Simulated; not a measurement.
**Quasiparticle gap of InP (honeycomb monolayer)**

Aim: the quasiparticle gap of InP (honeycomb monolayer), starting from PBEsol.

Program: an electronic-structure code. Level of theory: PBEsol, then G0W0 on it, plane waves, PAW. Results are calculated unless marked as measured.

Most raw output is cut from this account.

In doubt: masses and optical values from hybrid runs of this build are listed as unsure (in some of the runs), which bears on the screening that GW takes from such a start.

## 1. The structure

The cell holds 2 atoms: 1 In and 1 P. Its edges and angles: a = 4.172 Å, b = 4.172 Å, c = 24.200 Å, α = 90.0°, β = 90.0°, γ = 120.0°. Vacuum lies along c.

The structure was relaxed with PBEsol. The runs that relaxed it are not among those shown. The Coulomb interaction is cut off across the vacuum.

The logs state that the PAW files were generated under PBE.

## 2. The PBEsol band structure

Levels along a band path and on the mesh show where this functional puts the band edges.

This step: DFT, PBEsol, plane waves, PAW; PAW set soft_1.

File input.yaml:

```yaml
crystal:
  lattice:
    - [4.1722798442, 0.0, 0.0]
    - [-2.0861399221, 3.6133003367, 0.0]
    - [0.0, 0.0, 24.2]
  atoms:
    - { symbol: In, position: [0.3333333333, 0.6666666667, 0.4901038385] }
    - { symbol: P, position: [0.6666666667, 0.3333333333, 0.5098961615] }
  periodic: [true, true, false]
kpoints:
  mp_grid: { grid: [6, 6, 1] }
  band_path:
    path:
      - [0, 0, 0]
      - [0.5, 0, 0]
      - [0.3333333333333, 0.3333333333333, 0]
      - [0, 0, 0]
    npoints: 10
hamiltonian:
  xc: pbesol
  pseudopotentials: { kind: paw, paw: { folder: soft_1 }, xc_functional: pbe }
scf:
  occupations: { method: fermi_dirac, width: 0.02 }
  n_extra_bands: 4
output:
  eigenvalues: true
  write_density: true
  write_potential: true
  elf: true
  volumetric_format: npy
```

Run with:

```bash
> dft run input.yaml --threads 8 --pin off --max-ram 17510MiB --backend cpu --events-out ev --progress --plain --runs-dir out
```

Wall time 1.9 s (8 threads of Arm Neoverse V1, shared host); peak memory 0.59 GiB; 13 s of CPU time.

This step gave:

* filled bands: 9
* gap: 1.164 eV
* valence top at: K
* conduction bottom at: Γ
* least direct gap: 1.341 eV
* cell height: 24.2 Å
* thickness between outer atoms: 0.4790 Å
* ionisation potential (top face): 5.688 eV
* electron affinity (top face): 4.524 eV

Over mesh and path the gap is 1.164 eV, from k = (0.333, 0.333, 0.000) to k = Γ. The least direct gap found is 1.341 eV, at k = Γ. The program's warnings for this run: xc potential rough in thin density.

The electronic bands at the labelled points (eV, zero at the top of the highest nominally filled band):

```tsv
point	band 6	band 7	band 8	band 9	band 10	band 11	band 12	band 13
Γ	-10.18	-2.01	-0.18	-0.18	1.16	3.66	4.95	4.95
halfway	-9.66	-3.34	-1.22	-0.97	2.52	3.59	5.20	5.66
M	-8.82	-5.29	-1.55	-0.37	2.04	2.75	6.24	6.94
halfway	-8.71	-5.25	-2.39	-0.19	2.20	3.92	6.03	6.85
K	-8.56	-5.27	-3.00	0.00	2.16	5.43	5.51	6.93
halfway	-9.50	-3.69	-1.52	-1.03	2.91	4.17	4.72	5.56
Γ	-10.18	-2.01	-0.18	-0.18	1.16	3.66	4.95	4.95
```

Valence density in the ca plane at fractional y = 0.333, with atoms of P within 0.2 Å of it. It is the smooth field of the valence electrons, not physical close to the nuclei.

Ten even steps from '0' (0.00 e/Å³) to '9' (0.65 e/Å³), each cell a mean:
```
00000000000000000001246542100000000000000000
00000000000000000001479985200000000000000000
00000000000000000002597697310000000000000000
00000000000000000002694288310000000000000000
00000000000000000002598797310000000000000000
00000000000000000001369974100000000000000000
00000000000000000001245532100000000000000000
00000000000000000001233211000000000000000000
00000000000000000001233210000000000000000000
00000000000000000001233210000000000000000000
00000000000000000001233321000000000000000000
```
Columns run along c (16.0 Å, from fractional 0.17 to 0.83 of the cell), rows up along a (4.2 Å). Atoms in or near the plane, at fractional coordinates: P at (0.51, 0.67).

ELF in the ca plane at fractional y = 0.333, with atoms of P within 0.2 Å of it. It is the smooth field of the valence electrons, not physical close to the nuclei.

Ten even steps from '0' (0.00) to '9' (0.90), each cell a mean:
```
00000000000000001245678887642100000000000000
00000000000000012356888899875310000000000000
00000000000000012457872279986420000000000000
00000000000000012467860059997421000000000000
00000000000000012457874379986420000000000000
00000000000000001346788899875210000000000000
00000000000000001234567777542100000000000000
00000000000000001123334443210000000000000000
00000000000000000122222221000000000000000000
00000000000000000122222221000000000000000000
00000000000000001223344443210000000000000000
```
Columns run along c (16.0 Å, from fractional 0.17 to 0.83 of the cell), rows up along a (4.2 Å). Atoms in or near the plane, at fractional coordinates: P at (0.51, 0.67).

## 3. G0W0 on the 6×6×1 mesh

G0W0 replaces the xc potential by a self-energy built once from the orbitals of the start. Levels are corrected in the window of bands that the input names, at points of the mesh.

This step: G0W0 on PBEsol, plane waves, PAW; PAW set soft_1.

input.yaml, the sections that differ from step 2:

```yaml
kpoints:
  mp_grid: { grid: [6, 6, 1] }
scf:
  occupations: { method: fixed }
  convergence: { dr2_threshold: 1.0e-10 }
gw:
  n_empty_bands: 707
  ecut_chi: 90.0
  qp_bands: [v2, c2]
  qp_kpoints: band_edges
  screening: { model: contour_deformation }
# crystal, hamiltonian: as in step 2
# output: removed
```

The job ended after 5.5 min (8 threads; peak memory 14 GiB; 42 min of CPU time).

Numbers from this step:

```yaml
bands_summed: 716
plane_waves_in_the_screening_matrix: 739
q_points_in_the_mesh: 36
g0w0_gap_over_the_corrected_points: 2.260 eV
k_of_the_valence_top: 0.3333, 0.3333, 0
k_of_the_conduction_bottom: 0, 0, 0
starting_gap_on_the_mesh: 1.164 eV
z_at_the_valence_top: 0.6629
z_at_the_conduction_bottom: 0.7068
least_direct_g0w0_gap_over_the_corrected_points: 2.396 eV
```

Over 6 of 7 irreducible mesh points the G0W0 gap is 2.260 eV, from k = (0.333, 0.333, 0.000) to k = Γ. The PBEsol gap of this run on the mesh is 1.164 eV. The two states that bound the G0W0 gap lie that far apart at the start, so the correction of the gap is 2.260 − 1.164 = +1.096 eV.

Labels follow the order of the start: v1 is the top filled band, c1 the lowest empty one; levels that stay degenerate share a row, the window can cut a multiplet, doubted levels are not marked in this list, bands outside the window were not corrected, and the list may be a part of the corrected levels. Levels before and after the correction, in eV, zero at the valence-band top of each column:

```tsv
	conduction bottom	valence top
Kohn-Sham	1.16	0.00
G0W0	2.26	0.00
```

```tsv
	level	occupation	energy (eV)
Kohn-Sham	Γ v2-v1	2	-0.177
Kohn-Sham	Γ c1	0	1.164
Kohn-Sham	Γ c2	0	3.661
Kohn-Sham	(0.333 0.333 0) v2	2	-3.005
Kohn-Sham	(0.333 0.333 0) v1	2	0.000
Kohn-Sham	(0.333 0.333 0) c1	0	2.162
Kohn-Sham	(0.333 0.333 0) c2	0	5.427
G0W0	Γ v2-v1	2	-0.136
G0W0	Γ c1	0	2.260
G0W0	Γ c2	0	4.461
G0W0	(0.333 0.333 0) v2	2	-2.959
G0W0	(0.333 0.333 0) v1	2	0.000
G0W0	(0.333 0.333 0) c1	0	3.135
G0W0	(0.333 0.333 0) c2	0	6.276
```

The parts of the quasiparticle energy for the two states that bound the G0W0 gap, in eV on the run's own scale (QP = start + Σx + Σc − Vxc, with Σc at the quasiparticle energy):

```tsv
edge	k	band	start	Σx	Σc	Vxc	Z	QP
valence top	(0.333, 0.333, 0.000)	9	−5.216	−14.331	1.385	−12.345	0.663	−5.817
conduction bottom	Γ	10	−4.053	−9.693	−3.313	−13.502	0.707	−3.557
```

## 4. Spin-orbit coupling in PBEsol

This run has two-component orbitals with spin-orbit coupling.

This step: DFT, PBEsol with spin-orbit coupling, plane waves, PAW; PAW set soft_1.

File input.yaml:

```yaml
crystal:
  lattice:
    - [4.1722798442, 0.0, 0.0]
    - [-2.0861399221, 3.6133003367, 0.0]
    - [0.0, 0.0, 24.2]
  atoms:
    - { symbol: In, position: [0.3333333333, 0.6666666667, 0.4901038385] }
    - { symbol: P, position: [0.6666666667, 0.3333333333, 0.5098961615] }
  periodic: [true, true, false]
kpoints:
  mp_grid: { grid: [6, 6, 1] }
  band_path:
    path:
      - [0, 0, 0]
      - [0.5, 0, 0]
      - [0.3333333333333, 0.3333333333333, 0]
      - [0, 0, 0]
    npoints: 10
hamiltonian:
  xc: pbesol
  pseudopotentials: { kind: paw_fr, paw: { folder: soft_1 }, xc_functional: pbe }
scf:
  occupations: { method: fermi_dirac, width: 0.02 }
  n_extra_bands: 8
magnetization:
  noncollinear: true
  spin_orbit: true
output:
  eigenvalues: true
```

Wall time 9.4 s (8 threads); peak memory 1.3 GiB.

This step gave:

```yaml
filled_bands: 18
gap: 1.157 eV
valence_top_at: K
conduction_bottom_at: Γ
least_direct_gap: 1.290 eV
cell_height: 24.2 Å
thickness_between_outer_atoms: 0.4790 Å
ionisation_potential_top_face: 5.678 eV
electron_affinity_top_face: 4.521 eV
```

Over mesh and path the gap is 1.157 eV, from k = (0.333, 0.333, 0.000) to k = Γ. The least direct gap found is 1.290 eV, at k = Γ. PBEsol+SOC against PBEsol: 1.157 − 1.164 = −0.007 eV, with the same mesh, set of files (read in its fully relativistic form for the spin-orbit run) and cutoff, and both edges at the same k points.

## 5. The runs together

Each gap is the least one over the points named; times are wall times on shared hosts, not benchmarks. A G0W0 time includes the run's own self-consistent start. Rows marked * are further runs, not shown as steps, whose inputs differ from the G0W0 step on the same start in the columns given; solver thresholds can differ too.

```tsv
level	mesh	files, cutoff	bands summed, screening	points	gap (eV)	valence top	conduction bottom	least direct gap (eV)	time
PBEsol	6×6×1	soft_1 PAW, 420 eV	-	mesh and path	1.164	(0.333, 0.333, 0.000)	Γ	1.341	1.9 s
PBEsol+SOC	6×6×1	soft_1 PAW, 420 eV	-	mesh and path	1.157	(0.333, 0.333, 0.000)	Γ	1.290	9.4 s
G0W0@PBEsol*	6×6×1	soft_1 PAW, 420 eV	125, 27 eV	6 of 7 irreducible mesh points	2.280	Γ	Γ	2.280	13 s
G0W0@PBEsol*	6×6×1	soft_1 PAW, 420 eV	337, 54 eV	6 of 7 irreducible mesh points	2.285	(0.333, 0.333, 0.000)	Γ	2.359	64 s
G0W0@PBEsol	6×6×1	soft_1 PAW, 420 eV	716, 90 eV	6 of 7 irreducible mesh points	2.260	(0.333, 0.333, 0.000)	Γ	2.396	5.5 min
G0W0@PBEsol*	3×3×1	soft_1 PAW, 420 eV	337, 54 eV	all 3 irreducible mesh points	1.882	(0.333, 0.333, 0.000)	Γ	1.973	19 s
```

## 6. Outcome

* PBEsol gap over mesh and path: 1.164 eV, from k = (0.333, 0.333, 0.000) to k = Γ
* G0W0@PBEsol gap over 6 of 7 irreducible mesh points: 2.260 eV, from k = (0.333, 0.333, 0.000) to k = Γ
* PBEsol+SOC gap over mesh and path: 1.157 eV
* GW settings: 6×6×1 mesh, 707 empty bands, screening to 90 eV, PAW set soft_1 files
* known limits: finite bands, screening cutoff and k mesh; no spin-orbit coupling in G0W0; d shells not analysed; screening cutoff under 40 eV in some runs

What this shows: Over 6 of 7 irreducible mesh points the G0W0 gap is 2.260 eV, from k = (0.333, 0.333, 0.000) to k = Γ. The PBEsol gap of this run on the mesh is 1.164 eV. The two states that bound the G0W0 gap lie that far apart at the start, so the correction of the gap is 2.260 − 1.164 = +1.096 eV. The valence state moves by −5.817 − (−5.216) = −0.601 eV and the conduction state by −3.557 − (−4.053) = +0.496 eV, on the run's own scale; how far single levels stand from their limit in bands is not shown. Both edges that PBEsol shows over mesh and path lie at k points where levels were corrected. Levels at other points were not corrected, so a lower G0W0 gap elsewhere in the zone is not ruled out. From 125 bands and 27 eV to 716 bands and 90 eV the gap moves by 2.260 − 2.280 = −0.020 eV (rung by rung 2.280, 2.285, 2.260 eV); bands and screening cutoff rise together, so their parts are not told apart. The states that bound the gap change along the series, so no limit is drawn and it is not known. With the 3×3×1 mesh in place of the 6×6×1 mesh and all else as in the G0W0@PBEsol row with 337 bands, the gap differs by 1.882 − 2.285 = −0.403 eV, and that of the start by 1.140 − 1.164 = −0.024 eV. G0W0 on other starts in this series, not shown as steps and not all at these settings: 3.006 eV on HSE06 (6×6×1, soft_1 PAW, 337 bands, 54 eV). PBEsol+SOC against PBEsol: 1.157 − 1.164 = −0.007 eV, with the same mesh, set of files (read in its fully relativistic form for the spin-orbit run) and cutoff, and both edges at the same k points. What spin-orbit coupling does to the G0W0 levels was not computed, so no sum with the G0W0 gap is formed. The G0W0 runs are scalar-relativistic. One-shot GW is known to converge slowly in bands for compounds with shallow d shells. The cell holds In; the filling of the d shell and its place against the gap were not analysed here. G0W0 is shown with one set of atomic data (soft_1 PAW), so the error from the files is not known here. A screening cutoff under 40 eV is crude: G0W0@PBEsol with 125 bands at 27 eV. Failed or unusable runs on PBEsol in this series, left out of the table: G0W0@PBEsol (6×6×1 mesh, soft_1 PAW files, 420 eV, 1299 empty bands) reached its time limit after 25 min.

[Paths, hosts, dates, memory and timing lines, banners, echoed tables and standing remarks are left out of the program output.]

[Logs are printed without paths, hosts, clocks, repeated set-up lines and the standing remarks that a program may print on its own settings, such as how far it seeks lower states.]

[Runs of the session that timed out or met a known fault of the program may be left out.]

[Cells called generated may have been cut or substituted from an entry of the Crystallography Open Database or the Materials Project.]

[Hosts, paths, dates, database ids (printed as entryN), source tags and the programs' standing remarks are cut or masked in the printed files.]
